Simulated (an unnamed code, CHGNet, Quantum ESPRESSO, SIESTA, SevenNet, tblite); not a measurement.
# Random fluorite-type alloy of CaF2 and CdF2 (96 atoms) in other programs, against a plane-wave reference

Wanted: errors of other methods on random fluorite-type alloy of CaF2 and CdF2 (96 atoms). A plane-wave run serves as the reference.

Calculated with the unnamed code; Kohn-Sham DFT, PBE, PAW, plane waves.

## (1) The starting structure

The cell holds 96 atoms: 28 Ca, 64 F and 4 Cd. Cell: a = 10.908 Å, b = 10.908 Å, c = 10.908 Å, α = 90.0°, β = 90.0°, γ = 90.0°. It derives from CaF2 (fluorite-type), repeated 2×2×2. Fluorite-type CaF2, 2 x 2 x 2 conventional cells, 4 of 32 Ca sites given to Cd at random (x = 0.125), lattice by Vegard's rule (a = 5.454 Å); every coordinate displaced by a Gaussian of 0.09 Å. Then every atom was moved at random, 0.03 Å r.m.s. a Cartesian component.

## (2) The reference run

The PAW files are the set soft_2.

input.yaml

```yaml
crystal:
  lattice:
    - [10.9078, 0.0, 0.0]
    - [0.0, 10.9078, 0.0]
    - [0.0, 0.0, 10.9078]
  atoms:
    - { symbol: Ca, position: [0.99445, 0.99171, 0.99445] }
    - { symbol: F, position: [0.12252, 0.12466, 0.12029] }
    - { symbol: F, position: [0.36635, 0.37507, 0.37234] }
    - { symbol: Ca, position: [0.98474, 0.24041, 0.23388] }
    [... 86 atom lines left out ...]
    - { symbol: Ca, position: [0.75715, 0.50425, 0.758] }
    - { symbol: F, position: [0.87133, 0.62184, 0.87603] }
    - { symbol: F, position: [0.6251, 0.88896, 0.61267] }
    - { symbol: Ca, position: [0.75007, 0.75156, 0.48819] }
    - { symbol: F, position: [0.87307, 0.87166, 0.625] }
    - { symbol: F, position: [0.62677, 0.61851, 0.87744] }
kpoints:
  mp_grid: { grid: [1, 1, 1] }
hamiltonian:
  xc: pbe
scf:
  occupations: { method: fermi_dirac, width: 0.05 }
output:
  forces: true
  eigenvalues: true
  populations: true
  stress: true
```

Run with:

```
$ dft run input.yaml --threads 4 --pin off --max-ram 8192MiB --backend cpu --events-out ev --progress --plain --runs-dir out
```

What it wrote:

```text
[...]
Pseudopotentials: kind: paw
Pseudopotential: Ca, paw, valence charge 10, recommended cutoff 420 eV (normal), Ca.paw
Pseudopotential: F, paw, valence charge 7, recommended cutoff 420 eV (normal), F.paw
Pseudopotential: Cd, paw, valence charge 20, recommended cutoff 420 eV (normal), Cd.paw
[... 5 lines on functional and potentials left out ...]
Crystal: 96 atoms, lattice volume = 1297.811 Å³
Basis set: ecut = 420 eV, 25413 PW (Γ), exchange–correlation on 150×150×150 points (8 copies of the dense FFT grid, shifted against one another)
Bands: 500, of which v1, the nominal top of the filled ones, is band 404 counted from 1 (403 counted from 0)
Symmetry: 1 space group operations
Space group: P1 (ITA 1), of the structure as read, at distance tolerance 1.1e-4 Å
k-points: 1
[... 7 lines on functional and potentials left out ...]
Initial density: superposition of atomic densities (neutral atoms: chi_scale 0, normalization atom), corrected by the library's trained network
Initial wavefunctions: pseudopotential atomic-orbital guess
[...]
SCF iter   1: F=—  HF=-135794.835390 eV  |F-HF|=—  |Δ(HF+E_count)|=         —  Δρ=1.10e-3  dr2=1.62e-2  ethr=1.77e-3  ⟨swp⟩=6.0  Hψ=1937  notcnv=0  defer=85
preconditioner: auto → Resta (q_TF=auto, 2.521 Å⁻¹)  ε∞=3.5  [insulator: Δε(μ)=4.516 eV  Ē_g=17.568 eV  σ=0.050 eV  W_gap=1.00  n_scr=364 (ndim 8)  ℏωp=27.7 eV  f_vac=0.122  D(μ)=0.00/eV (n_scr^D=0)  ε∞_Penn≈3.5]
[...]
SCF iter   7: F=—  HF=-135794.842842 eV  |F-HF|=—  |Δ(HF+E_count)|=   8.28e-7  Δρ=4.24e-6  dr2=2.15e-7  ethr=4.02e-10  ⟨swp⟩=2.0  Hψ=766  notcnv=0  defer=85
SCF iter   8: F=-135794.842842 eV  HF=-135794.842842 eV  |F-HF|=7.16e-9  |Δ(HF+E_count)|=   2.93e-7  Δρ=2.71e-6  dr2=6.41e-8  ethr=1.24e-11  ⟨swp⟩=15.0  Hψ=3071  notcnv=0
SCF 1 converged in 8 iterations: F = -135794.842842 eV  dr2 = 6.41e-8
[...]
SCF converged after 8 iterations
Free energy (F): -135794.842842 eV
Harris-Foulkes:  -135794.842842 eV  (|F-HF|=7.16e-9)
Internal energy: -135794.842842 eV  (E = F + TS)
E sigma→0 (E₀):  -135794.842842 eV
Fermi energy:    6.602196 eV
--- Per-component energies (eV) ---
[...]
Σ components = -135794.842842   (vs F -135794.842842, Δ=0.00e0)
--- Forces (eV/Å), atoms counted from 1 ---
  atom   1  Ca     0.80586825     0.15539183     0.32492432
  atom   2  F     -0.34414819     0.43555197     0.41801100
  atom   3  F      0.83926221    -0.04174359     0.27829580
  atom   4  Ca     1.67387151     0.89297036     1.16958894
[...]
atom  96  F     -0.13951375     0.52031941    -0.09575291
  max |Σ_I F_I| component: 5.07e-5 eV/Å
--- Stress (GPa, compression-positive) ---
        5.451715       0.628367      -0.319839
        0.628367       5.491375      -0.632118
       -0.319839      -0.632118       5.228116
  P = ⅓ Tr σ = 5.3904 GPa (53.904 kbar)
--- Band table (eV) ---
  k-point 0: bands = ["-95.1277", "-95.1222", "-94.5540", "-94.4567", [... 484 levels ...], "13.7351", "13.7375", "13.7611", "13.7843", "13.7918", "13.8356", "13.8384", "13.8685", "13.8846", "13.9028", "13.9258", "13.9353"]
--- Löwdin populations: 96 sites ---
  site symbol       q [e]
     0     Ca      8.2580
     1      F      7.7672
     2      F      7.7667
[...]
95      F      7.7197
  spilling = 0.008022 (of n_electrons = 808.000000)
```

Elapsed: 26 s, on 4 threads of Arm Neoverse V1, shared host; peak memory 1.9 GiB; 97 s of CPU time.

The column dr2 measures how far the density is from self-consistency, as an energy; F and HF (Harris–Foulkes) agree once it is small.

Read from the output:

```yaml
free_energy: -135794.8428 eV
free_energy_per_atom: -1414.5296 eV/atom
scf_cycles: 8
pressure: 5.39 GPa
r_m_s_force_component: 0.7608 eV/Å
longest_force: 2.825 eV/Å
fermi_energy: 6.602 eV
spacing_of_highest_filled_and_lowest_empty_level: 4.523 eV
spilling_of_the_projection: 0.008022
```

Neighbours are counted within 3.10 Å (F-Ca), 2.67 Å (F-Cd).

Length of the force by element and coordination:

| element | coordination | atoms | mean length of the force (eV/Å) | spread | least | most |
| --- | --- | --- | --- | --- | --- | --- |
| Ca | all | 28 | 1.40 | 0.615 | 0.577 | 2.82 |
| Cd | all | 4 | 1.47 | 0.536 | 0.818 | 2.31 |
| Cd | 7 | 1 | 2.31 | 0 | 2.31 | 2.31 |
| Cd | 8 | 3 | 1.19 | 0.263 | 0.818 | 1.39 |
| F | all | 64 | 1.06 | 0.548 | 0.137 | 2.75 |
| F | 3 | 1 | 0.414 | 0 | 0.414 | 0.414 |
| F | 4 | 63 | 1.07 | 0.546 | 0.137 | 2.75 |

Löwdin charges by element and coordination (they lack the spilled electrons, 0.068 e an atom on average):

| element | coordination | atoms | mean charge (e) | spread | least | most |
| --- | --- | --- | --- | --- | --- | --- |
| Ca | all | 28 | 1.74 | 0.0025 | 1.74 | 1.75 |
| Cd | all | 4 | 1.55 | 0.0047 | 1.54 | 1.55 |
| Cd | 7 | 1 | 1.55 | 0 | 1.55 | 1.55 |
| Cd | 8 | 3 | 1.55 | 0.0044 | 1.54 | 1.55 |
| F | all | 64 | -0.758 | 0.0116 | -0.770 | -0.720 |
| F | 3 | 1 | -0.762 | 0 | -0.762 | -0.762 |
| F | 4 | 63 | -0.758 | 0.0117 | -0.770 | -0.720 |

Charge against the make-up of the first shell:

| Cd neighbours of F | atoms | mean charge (e) |
| --- | --- | --- |
| 0 | 39 | -0.766 |
| 1 | 19 | -0.75 |
| 2 | 6 | -0.731 |

The levels nearest the highest filled one (over half full), pooled over k-points and spins:

| level less the highest filled one (eV) | occupation |
| --- | --- |
| -0.248 | 2 |
| -0.226 | 2 |
| -0.186 | 2 |
| -0.150 | 2 |
| -0.0187 | 2 |
| 0 | 2 |
| 4.52 | 0 |
| 5.36 | 0 |
| 5.65 | 0 |
| 6.23 | 0 |
| 7.05 | 0 |
| 7.15 | 0 |

## (3) Local order

Density 3.57 g/cm³, 13.52 Å³ an atom.

g(r), total and by pair (bins of 0.2 Å):

| r (Å) | total | F-F | F-Ca | F-Cd | Ca-Ca | Ca-Cd | Cd-Cd |
| --- | --- | --- | --- | --- | --- | --- | --- |
| 2.00 | 0.18 | 0.00 | 0.41 | 0.47 | 0.00 | 0.00 | 0.00 |
| 2.20 | 1.65 | 0.00 | 4.00 | 1.59 | 0.00 | 0.00 | 0.00 |
| 2.40 | 2.82 | 0.51 | 5.46 | 8.43 | 0.00 | 0.00 | 0.00 |
| 2.60 | 1.79 | 2.44 | 1.67 | 0.90 | 0.00 | 0.00 | 0.00 |
| 2.80 | 1.31 | 2.86 | 0.11 | 0.00 | 0.00 | 0.00 | 0.00 |
| 3.00 | 0.32 | 0.72 | 0.00 | 0.00 | 0.00 | 0.00 | 0.00 |
| 3.20 | 0.00 | 0.00 | 0.00 | 0.00 | 0.00 | 0.00 | 0.00 |
| 3.40 | 0.02 | 0.04 | 0.00 | 0.00 | 0.00 | 0.00 | 0.00 |
| 3.60 | 0.50 | 0.85 | 0.00 | 0.00 | 1.09 | 0.69 | 4.78 |
| 3.80 | 2.21 | 3.09 | 0.00 | 0.00 | 7.89 | 6.71 | 4.53 |
| 4.00 | 1.48 | 2.27 | 0.03 | 0.00 | 3.75 | 5.54 | 4.19 |
| 4.20 | 0.38 | 0.26 | 0.57 | 0.22 | 0.31 | 0.00 | 0.00 |
| 4.40 | 1.72 | 0.14 | 3.76 | 3.47 | 0.00 | 0.00 | 0.00 |
| 4.60 | 2.46 | 1.17 | 4.25 | 5.25 | 0.00 | 0.00 | 0.00 |
| 4.80 | 0.95 | 1.35 | 0.84 | 0.44 | 0.00 | 0.00 | 0.00 |
| 5.00 | 0.13 | 0.25 | 0.02 | 0.00 | 0.05 | 0.00 | 0.00 |
| 5.20 | 0.13 | 0.21 | 0.00 | 0.00 | 0.29 | 0.33 | 0.00 |
| 5.40 | 0.54 | 0.79 | 0.00 | 0.00 | 1.68 | 1.89 | 0.00 |
| 5.60 | 0.45 | 0.55 | 0.18 | 0.06 | 1.11 | 1.50 | 0.00 |
| 5.80 | 1.04 | 0.47 | 1.85 | 1.96 | 0.08 | 0.00 | 0.00 |
| 6.00 | 2.27 | 2.23 | 2.83 | 3.10 | 0.00 | 0.00 | 0.00 |
| 6.20 | 1.24 | 2.21 | 0.59 | 0.37 | 0.00 | 0.00 | 0.00 |
| 6.40 | 0.43 | 0.78 | 0.04 | 0.00 | 0.76 | 0.00 | 1.54 |
| 6.60 | 1.38 | 2.00 | 0.02 | 0.00 | 4.03 | 5.46 | 1.45 |
| 6.80 | 1.30 | 1.69 | 0.38 | 0.30 | 3.53 | 3.33 | 2.85 |
| 7.00 | 1.23 | 0.20 | 2.44 | 2.95 | 0.30 | 0.29 | 0.00 |
| 7.20 | 0.89 | 0.01 | 2.02 | 1.76 | 0.00 | 0.00 | 0.00 |
| 7.40 | 0.18 | 0.10 | 0.28 | 0.15 | 0.17 | 0.08 | 0.00 |

Bonds by pair of elements; cutoffs follow the first minimum of g(r), held within bounds set by covalent radii, and pairs that aren't listed don't count as bonded:

| pair A-B | cutoff (Å) | bonds | mean length (Å) | spread (Å) | shortest (Å) | B about A | A about B |
| --- | --- | --- | --- | --- | --- | --- | --- |
| F-Ca | 3.1 | 224 | 2.37 | 0.141 | 2.00 | 3.5 | 8 |
| F-Cd | 2.67 | 31 | 2.38 | 0.096 | 2.08 | 0.484 | 7.75 |

How many atoms have how many bonded neighbours:

| element | mean | 3 | 4 | 7 | 8 |
| --- | --- | --- | --- | --- | --- |
| Ca | 8 | 0 | 0 | 0 | 28 |
| Cd | 7.75 | 0 | 0 | 1 | 3 |
| F | 3.98 | 1 | 63 | 0 | 0 |

## (4) The ladder

The programs:
- CHGNet: machine-learned potential, published weights.
- Quantum ESPRESSO 7.5: plane waves; labels (QE) give functional, pseudopotential set and cutoffs of waves/density.
- SIESTA 5.4.2: numerical atomic orbitals, whose automatically made sets are far from complete, with PseudoDojo norm-conserving potentials that we converted to its format (checked against plane waves on the same files for H, C, O, Si, Ge and Ca alone); labels give functional, basis size, energy shift and mesh cutoff.
- SevenNet: machine-learned potential, published weights.

All use the same cell and atoms; the electronic-structure runs use the same k-mesh, and an electronic temperature of 580 K (0.05 eV) where levels are smeared.

Differences are against the plane-wave reference, forces as r.m.s. over components; share is that over the reference's r.m.s. force, slope the least-squares factor from reference forces to these. Total energies of different programs have different zeros and aren't compared.

| run | Δ force, r.m.s. (meV/Å) | share (%) | slope | Δ pressure (GPa) | Δ gap (eV) | cores | CPU time | memory (GiB) |
| --- | --- | --- | --- | --- | --- | --- | --- | --- |
| reference | - | - | - | - | - | 4 | 97 s | 1.9 |
| CHGNet 0.3.0 potential | 92.8 | 12.2 | 0.909 | 0.0359 | - | - | - | - |
| CHGNet r2SCAN potential | 209 | 27.5 | 0.732 | -3.68 | - | - | - | - |
| QE PBE, sssp-1.3.0-efficiency, 60/480 Ry | 9.48 | 1.25 | 1.004 | 0.0156 | -0.0234 | - | - | - |
| SIESTA PBE, DZP, shift 0.01 Ry, mesh 100 Ry (coarse) | 319 | 42.0 | 1.351 | 1.10 | -0.227 | - | - | - |
| SIESTA PBE, DZP, shift 0.01 Ry, mesh 500 Ry | 319 | 41.9 | 1.354 | 0.988 | -0.226 | - | - | - |
| SIESTA PBE, SZ, shift 0.01 Ry, mesh 500 Ry (coarse) | 352 | 46.2 | 1.382 | -5.54 | -2.39 | - | - | - |
| SevenNet l3i5 potential | 39.7 | 5.22 | 0.980 | 0.0631 | - | - | - | - |

Rows marked coarse were listed beforehand as settings not expected to be converged; some can still land near the reference.

CPU time is summed over cores on a shared host, where runs went side by side, so it is rough.

Runs without a result: tblite GFN1-xTB (not converged, the SCF not settling).

Within one program, basis, potentials and functional, energies share a zero. Each run against its twin at the usual cutoff or grid and solver:

| run | twin | Δ energy (meV/atom) | Δ force, r.m.s. (meV/Å) |
| --- | --- | --- | --- |
| SIESTA PBE, DZP, shift 0.01 Ry, mesh 100 Ry | DZP, shift 0.01 Ry, mesh 500 Ry | -3.57 | 26.3 |

## (5) Summary of results

| Quantity | Value |
| --- | --- |
| reference r.m.s. force component | 0.761 eV/Å |
| nearest in forces | QE PBE, sssp-1.3.0-efficiency, 60/480 Ry, 1.2 % |
| farthest in forces | SIESTA PBE, SZ, shift 0.01 Ry, mesh 500 Ry (coarse), 46 % |

In words: PBE on plane waves or a grid with other potentials, cutoffs or grids, coarse settings apart, differs from the reference by 1.2 % (QE PBE, sssp-1.3.0-efficiency, 60/480 Ry) of the r.m.s. force; this holds the reference's own error, so differences of a few per cent don't tell which side is nearer the exact PBE result (QE's 60 Ry are 816 eV, against the reference's 420 eV). The PBE run in local orbitals, coarse settings apart, differs by 42 % (SIESTA PBE, DZP, shift 0.01 Ry, mesh 500 Ry); basis, grid and potentials can all enter, and differences of this size make the forces unusable. Machine-learned potentials differ by 5.2 % (SevenNet l3i5 potential) to 27 % (CHGNet r2SCAN potential); they were trained on other programs' data, some at another functional. Runs with settings chosen to be coarse differ by 42 % (SIESTA PBE, DZP, shift 0.01 Ry, mesh 100 Ry) to 46 % (SIESTA PBE, SZ, shift 0.01 Ry, mesh 500 Ry), their programs' other errors included. SIESTA PBE, SZ, shift 0.01 Ry, mesh 500 Ry stiffens the forces by a factor of 1.38 while following their directions (correlation 0.983); the slopes of the 3 SIESTA runs lie between 1.35 and 1.38. At the same functional, gaps differ from the reference's 4.52 eV by between -2.39 and -0.02 eV. These are spacings on the run's k-points, which needn't hold the band edges. In pressure, SIESTA PBE, SZ, shift 0.01 Ry, mesh 500 Ry misses by -5.5 GPa, at the same functional. In the reference: filled and empty levels are parted by 4.52 eV at Γ alone; the mesh holds the band edges only if they fold onto it, so the gap at this level can be narrower or closed, while semilocal functionals tend to narrow gaps against experiment. In the reference: mean Löwdin charges: Ca +1.74, Cd +1.55, F -0.76 e (they miss 0.80 % of the electrons, so they add up to more than the cell's charge). The potentials hold different valence shells: 808 electrons in the reference, 776 in Quantum ESPRESSO with SSSP; this bears on differences. Machine-learned potentials mimic data converged in k, so the reference's own k-point error enters their differences. The host structure and its lattice constant were typed by rule, without a check against the phase diagram. The reference's pressure of 5.4 GPa belongs to a cell and atoms that aren't relaxed at this level. The electronic-structure runs sample only Γ, in a cell whose shortest periodic width is 11 Å.

[Also dropped from logs without a mark: logging warnings of Python, and SIESTA's first energy breakdown and zero terms.]

[Logs are printed without paths, hosts, clocks, repeated set-up lines and the standing remarks that a program may print on its own settings, such as how far it seeks lower states.]

[Hosts, paths, dates, database ids (printed as entryN), source tags and the programs' standing remarks are cut or masked in the printed files.]
